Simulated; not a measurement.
## 1T-TaSe2 bilayer (AA) in a perpendicular field

Wanted: the out-of-plane response of the 1T-TaSe2 bilayer (AA). A positive field points along +c.

Program: an electronic-structure code. Level of theory: plane-wave DFT, PBE-D4, built-in PAW. Results are calculated unless marked as measured.

Report form: the programs' logs are mostly left out.

**1. The structure**

The cell holds 6 atoms: 4 Se and 2 Ta. Cell: a = 3.470 Å, b = 3.470 Å, c = 52.235 Å, α = 90.0°, β = 90.0°, γ = 120.0°. Regions: layer 1: 1T-TaSe2, 3 atoms (2 Se and 1 Ta); layer 2: 1T-TaSe2, 3 atoms (2 Se and 1 Ta). Vacuum lies along c.

**2. Relaxing the slab**

The starting cell is a guess, so the in-plane lattice and the atoms are relaxed first, with the slab cut off from its images along the normal.

The input, input.yaml:

```yaml
crystal:
  lattice:
    - [3.47, 0.0, 0.0]
    - [-1.735, 3.0051081511, 0.0]
    - [0.0, 0.0, 52.2353743538]
  atoms:
    - { symbol: Se, position: [0.6666666667, 0.3333333333, 0.3981975865] }
    - { symbol: Ta, position: [0.0, 0.0, 0.4342621043], spin: 1.0 }
    - { symbol: Se, position: [0.3333333333, 0.6666666667, 0.4703266221] }
    - { symbol: Se, position: [0.6666666667, 0.3333333333, 0.5296733779] }
    - { symbol: Ta, position: [0.0, 0.0, 0.5657378957], spin: 1.0 }
    - { symbol: Se, position: [0.3333333333, 0.6666666667, 0.6018024135] }
  periodic: [true, true, false]
magnetization:
  spin_polarized: true
kpoints:
  mp_grid: { grid: [12, 12, 1] }
hamiltonian:
  xc: pbe
  dispersion: d4
scf:
  occupations: { method: fermi_dirac, width: 0.05 }
  convergence: { dr2_threshold: 1.0e-09 }
relax:
  f_tol: 0.004
  max_steps: 90
  cell: {}
output:
  write_potential: true
  write_density: true
  volumetric_format: npy
```

Started as:

```
dft run input.yaml --threads 4 --pin off --max-ram 12288MiB --backend cpu --events-out ev --progress --plain --runs-dir out
```

It took 3 min on 4 threads of Arm Neoverse V1, shared host; peak memory 1.6 GiB.

Relaxation path:

```
step  energy less that of the first step (eV)  largest force component (eV/Å)  volume (Å³)
   1                                   0.0000                          2.3320       544.70
   2                                  -1.1227                          0.2738       535.98
   3                                  -1.1702                          0.0671       537.43
   4                                  -1.1728                          0.1155       537.65
   5                                  -1.1779                          0.1809       538.96
   6                                  -1.1849                          0.0077       539.27
   7                                  -1.1851                          0.0221       539.75
   8                                  -1.1852                          0.0012       539.80
  9*                                  -1.1850                          0.0012       539.80
```

Relaxation steps marked * repeat the geometry before them on a plane-wave basis chosen anew for their cell, so energy and pressure can jump there.

Forces are held to the 12 operations that the run works with; a distortion that breaks them can't arise in this run.

```
cell as run  before  after  change
      a (Å)   3.470  3.454  -0.5 %
      b (Å)   3.470  3.454  -0.5 %
```

The atoms that moved most (Å, along periodic axes as changes of fractional coordinates times the final cell, across vacuum about the mean position):

```
atom     dx     dy      dz  length
 Se6  0.000  0.000  -0.526   0.526
 Se1  0.000  0.000   0.526   0.526
 Ta5  0.000  0.000  -0.315   0.315
 Ta2  0.000  0.000   0.315   0.315
 Se3  0.000  0.000   0.092   0.092
 Se4  0.000  0.000  -0.092   0.092
```

The relaxed structure:

```xyz
6
Lattice="3.4544 0.0000 0.0000 -1.7272 2.9916 0.0000 0.0000 0.0000 52.2354" Properties=species:S:1:pos:R:3
Se    1.7272    0.9972   21.3264
Ta    0.0000    0.0000   22.9992
Se    0.0000    1.9944   24.6598
Se    1.7272    0.9972   27.5756
Ta    0.0000    0.0000   29.2361
Se    0.0000    1.9944   30.9089
```

This step gave:

| Quantity | Value |
| --- | --- |
| energy at zero smearing | -41747.4632 eV |

The lattice constant a goes from 3.470 to 3.454 Å.

**3. Atoms held, field 0, start network**

A sawtooth potential applies the field, turning back in the middle of the vacuum. With the dipole correction the typed value is the field outside the slab. The induced dipole is small, so the SCF threshold is tight.

The cell differs from the one that the last finished run ended in (c 52.235 → 27.583 Å).

The input, input.yaml:

```yaml
crystal:
  lattice:
    - [3.4543749953, 0.0, 0.0]
    - [-1.7271874976, 2.9915765001, 0.0]
    - [0.0, 0.0, 27.5825062659]
  atoms:
    - { symbol: Se, position: [0.6666666667, 0.3333333333, 0.3262937716] }
    - { symbol: Ta, position: [0.0, 0.0, 0.3869410483] }
    - { symbol: Se, position: [0.3333333333, 0.6666666667, 0.4471443148] }
    - { symbol: Se, position: [0.6666666667, 0.3333333333, 0.5528556852] }
    - { symbol: Ta, position: [0.0, 0.0, 0.6130589517] }
    - { symbol: Se, position: [0.3333333333, 0.6666666667, 0.6737062284] }
kpoints:
  mp_grid: { grid: [18, 18, 1] }
  band_path:
    path: [[0, 0, 0], [0.5, 0, 0], [0.33333333, 0.33333333, 0], [0, 0, 0]]
    npoints: 16
hamiltonian:
  xc: pbe
  dispersion: d4
scf:
  occupations: { method: fermi_dirac, width: 0.05 }
  convergence: { dr2_threshold: 1.0e-10 }
efield:
  axis: 3
  dipole_correction: true
  ramp_position: 0.97
  ramp_width: 0.06
  amplitude: 0
output:
  dos: { projected: true, e_range: [-6, 5] }
  bader: true
  write_potential: true
  write_density: true
  volumetric_format: npy
  elf: true
```

The job ended after 40 s (4 threads; peak memory 1 GiB; 2.6 min of CPU time).

This step gave:

| Item | Value |
| --- | --- |
| energy at zero smearing | -41747.4623 eV |
| work function, upper face | 4.722 eV |
| dipole along the normal | 1.64e-8 e·Å |

Running mean over a fixed 2.7 Å (it still follows the layers) of the planar mean; the ramp of the sawtooth is left out. Table of electron's electrostatic potential energy less the Fermi level by z:

z (Å), electron's electrostatic potential energy less the Fermi level (eV) and a bar from the least value:
```
        4       4.72 ##############################
        5       4.72 ##############################
        6       4.68 ##############################
        7       3.82 ############################
        8       0.68 #####################
        9      -3.66 ############
       10      -8.54 #
       11      -8.88 
       12      -6.02 ######
       13      -1.07 #################
       14      -0.37 ###################
       15      -2.52 ##############
       16      -8.09 ##
       17      -8.95 
       18      -7.30 ####
       19      -1.52 ################
       20       2.10 ########################
       21       4.47 #############################
       22       4.71 ##############################
       23       4.72 ##############################
       24       4.72 ##############################
```

The density of states has structure finer than the step of the table below, so its rows give means over 0.25 eV, whole bins alone (the curve runs from -6 to 1.99 eV). Peaks (eV: height): -5.060: 13.3, -5.010: 13.7, -3.850: 8.68, -3.520: 12.0, -3.330: 9.36, -2.940: 11.6, -2.330: 10.1.

The density of states by energy, zero at the Fermi level; means over each step:

energy (eV), density of states (states/eV a cell) and a bar from the least value:
```
    -5.75        3.1 ########
    -5.50        4.1 #############
    -5.25        2.0 ###
    -5.00        7.7 ##############################
    -4.75        4.7 ################
    -4.50        2.6 ######
    -4.25        3.8 ############
    -4.00        5.8 #####################
    -3.75        6.0 ######################
    -3.50        7.7 ##############################
    -3.25        6.7 #########################
    -3.00        7.7 ##############################
    -2.75        5.7 ####################
    -2.50        5.1 ##################
    -2.25        5.1 #################
    -2.00        3.2 #########
    -1.75        3.7 ###########
    -1.50        2.9 #######
    -1.25        1.4 
    -1.00        1.4 
    -0.75        1.9 ###
    -0.50        2.2 ####
    -0.25        2.5 ######
     0.00        3.7 ###########
     0.25        3.0 ########
     0.50        1.8 ##
     0.75        2.3 ####
     1.00        4.1 #############
     1.25        3.7 ###########
     1.50        3.7 ###########
     1.75        3.7 ###########
```

Projected DOS per atom over height of the atomic layer and energy from the Fermi level. Layers: Se Ta Se Se Ta Se from below.

Ten even steps from '0' (0.16 states/eV) to '9' (1.40 states/eV), each cell a mean:
```
090090
180081
181181
040040
050050
070070
040040
030030
000000
302203
413314
615516
726627
888888
777777
767767
567765
421124
624426
647746
234432
123321
```
Columns: height of the atomic layer (Å) from 9 to 18.6 (not evenly spaced); rows upwards: energy from the Fermi level (eV) from -5.96 to 1.96.

The electronic bands at the labelled points (eV, zero at the Fermi level):

```
  point  band 41  band 42  band 43  band 44  band 45  band 46  band 47  band 48
      Γ    -0.07    -0.07    -0.06     0.04     0.04     0.26     0.26     0.27
halfway    -2.27    -1.72    -1.49    -1.37    -0.59    -0.41     1.25     1.65
      M    -2.99    -2.32    -1.53    -1.33    -1.22    -0.99     2.35     2.35
halfway    -3.34    -3.11    -2.81    -2.57    -0.02     0.32     2.01     2.15
      K    -3.43    -3.29    -3.29    -3.19     1.27     1.27     1.51     1.52
halfway    -2.79    -2.76    -1.96    -1.72     0.16     0.36     0.78     1.04
      Γ    -0.07    -0.07    -0.06     0.04     0.04     0.26     0.26     0.27
```

Valence density in the ca plane at fractional y = 0.000, with atoms of Ta within 0.2 Å of it. It is the smooth field of the valence electrons, not physical close to the nuclei.

Ten steps, logarithmic in the rise over the least value, from '0' (0.0 e/Å³) to '9' (4.3 e/Å³), each cell a mean:
```
00000000000000000112347999853221001123479999
00000000000000000123345888644322111233457887
00000000000000001234444455444432112344444554
00000000000000001345554333445543222445544334
00000000000000001345554333445543223455543334
00000000000000001234544444445443212345444444
00000000000000001233445676544432111234446775
00000000000000000122346999853321101223468998
00000000000000000112348999953211000123479999
```
Columns run along c (16.0 Å, from fractional 0.07 to 0.65 of the cell), rows up along a (3.5 Å). Atoms in or near the plane, at fractional coordinates: Ta at (0.39, 0.00), Ta at (0.61, 0.00).

ELF in the ca plane at fractional y = 0.000, with atoms of Ta within 0.2 Å of it. It is the smooth field of the valence electrons, not physical close to the nuclei.

Ten even steps from '0' (0.00) to '9' (0.73), each cell a mean:
```
00000000000000000012226857832210000122259569
00000000000000000235543798535542001245436985
00000000000000013678874222368875103688842222
00000000000000136899997433689997215899975335
00000000000000147999998544799998215999986446
00000000000000125799986322489996214899963224
00000000000000002357763465347763102467634553
00000000000000000123325989723321000133248998
00000000000000000001227715932210000012168249
```
Columns run along c (16.0 Å, from fractional 0.07 to 0.65 of the cell), rows up along a (3.5 Å). Atoms in or near the plane, at fractional coordinates: Ta at (0.39, 0.00), Ta at (0.61, 0.00).

Electrostatic potential energy in the ca plane at fractional y = 0.000, with atoms of Ta within 0.2 Å of it. With pseudopotentials it is smooth inside the atoms' cores, unlike the true potential.

Ten even steps from '0' (-54 eV) to '9' (8 eV), each cell a mean:
```
99999999999999999999984000379999999999851002
99999999999999999999986423589999999999874235
99999999999999999999988777888999999999887778
99999999999999999998889989988889999988899889
99999999999999999988789999988789999987899999
99999999999999999998888888888899999988888888
99999999999999999999987655789999999999886556
99999999999999999999985201479999999999862013
99999999999999999999984000268999999999850001
```
Columns run along c (16.0 Å, from fractional 0.07 to 0.65 of the cell; values clipped at the 3rd and 97th percentile), rows up along a (3.5 Å). Atoms in or near the plane, at fractional coordinates: Ta at (0.39, 0.00), Ta at (0.61, 0.00).

The work function of the upper face is 4.72 eV.

**4. Single point, field 0.03 V/Å**

Changes to input.yaml since step 3:

```diff
@@ -28,6 +28,4 @@
   ramp_width: 0.06
-  amplitude: 0
+  amplitude: 0.03
 output:
-  dos: { projected: true, e_range: [-6, 5] }
-  bader: true
   write_potential: true
@@ -35,2 +33 @@
   volumetric_format: npy
-  elf: true
```

Wall time 30 s (4 threads); peak memory 0.98 GiB.

The dipole is 0.0202 e·Å.

**5. Single point, field -0.03 V/Å**

Changes to input.yaml since step 4:

```diff
@@ -28,3 +28,3 @@
   ramp_width: 0.06
-  amplitude: 0.03
+  amplitude: -0.03
 output:
```

Wall time 30 s (4 threads); peak memory 0.98 GiB.

The dipole is -0.0202 e·Å.

**6. Single point, field 0.15 V/Å**

Changes to input.yaml since step 5:

```diff
@@ -26,5 +26,5 @@
   dipole_correction: true
-  ramp_position: 0.97
-  ramp_width: 0.06
-  amplitude: -0.03
+  ramp_position: 0.9601
+  ramp_width: 0.0798
+  amplitude: 0.15
 output:
```

Wall time 30 s (4 threads); peak memory 0.98 GiB; 2 min of CPU time.

The dipole is 0.101 e·Å.

**7. Single point, field 0.25 V/Å**

Changes to input.yaml since step 6:

```diff
@@ -28,3 +28,3 @@
   ramp_width: 0.0798
-  amplitude: 0.15
+  amplitude: 0.25
 output:
```

Run time: 30 s. Hardware: 4 threads; peak memory 0.97 GiB.

The dipole is 0.168 e·Å.

**8. Single point, field -0.25 V/Å**

Changes to input.yaml since step 7:

```diff
@@ -28,4 +28,6 @@
   ramp_width: 0.0798
-  amplitude: 0.25
+  amplitude: -0.25
 output:
+  dos: { projected: true, e_range: [-6, 5] }
+  bader: true
   write_potential: true
@@ -33 +35,2 @@
   volumetric_format: npy
+  elf: true
```

Elapsed: 43 s, on 4 threads; peak memory 1 GiB.

The dipole is -0.168 e·Å.

**9. Response, atoms held**

This step: plane-wave DFT, PBE-D4, built-in PAW; response to a field along the normal, atoms held.

The dipoles give the slope, and the difference of two potentials shows where the field is screened.

This step gave:

* equivalent conductor thickness p/(ε₀AE): 11.79 Å
* distance between the outer atoms: 9.583 Å

Table of dipole of the cell by applied field:

```
applied field (V/Å)  dipole of the cell (e·Å)
             -0.250                    -0.168
             -0.030                   -0.0202
              0.000                         0
              0.030                    0.0202
              0.150                     0.101
              0.250                     0.168
```

(Part 1 of 2 ends here.)

[Logs are printed without paths, hosts, clocks, repeated set-up lines and the standing remarks that a program may print on its own settings, such as how far it seeks lower states.]

[Hosts, paths, dates, database ids (printed as entryN), source tags and the programs' standing remarks are cut or masked in the printed files.]

[Maps of the electrostatic potential energy from the program leave out the sawtooth potential of an applied field or a dipole correction, so their vacuum need not be flat; planar profiles and work functions include it.]

[The density of states shown here was stored with 400 of the rows of the run's finer table, so its peaks can read low, often by over a quarter, or be missed, and its means over a window can be off by a tenth or more.]
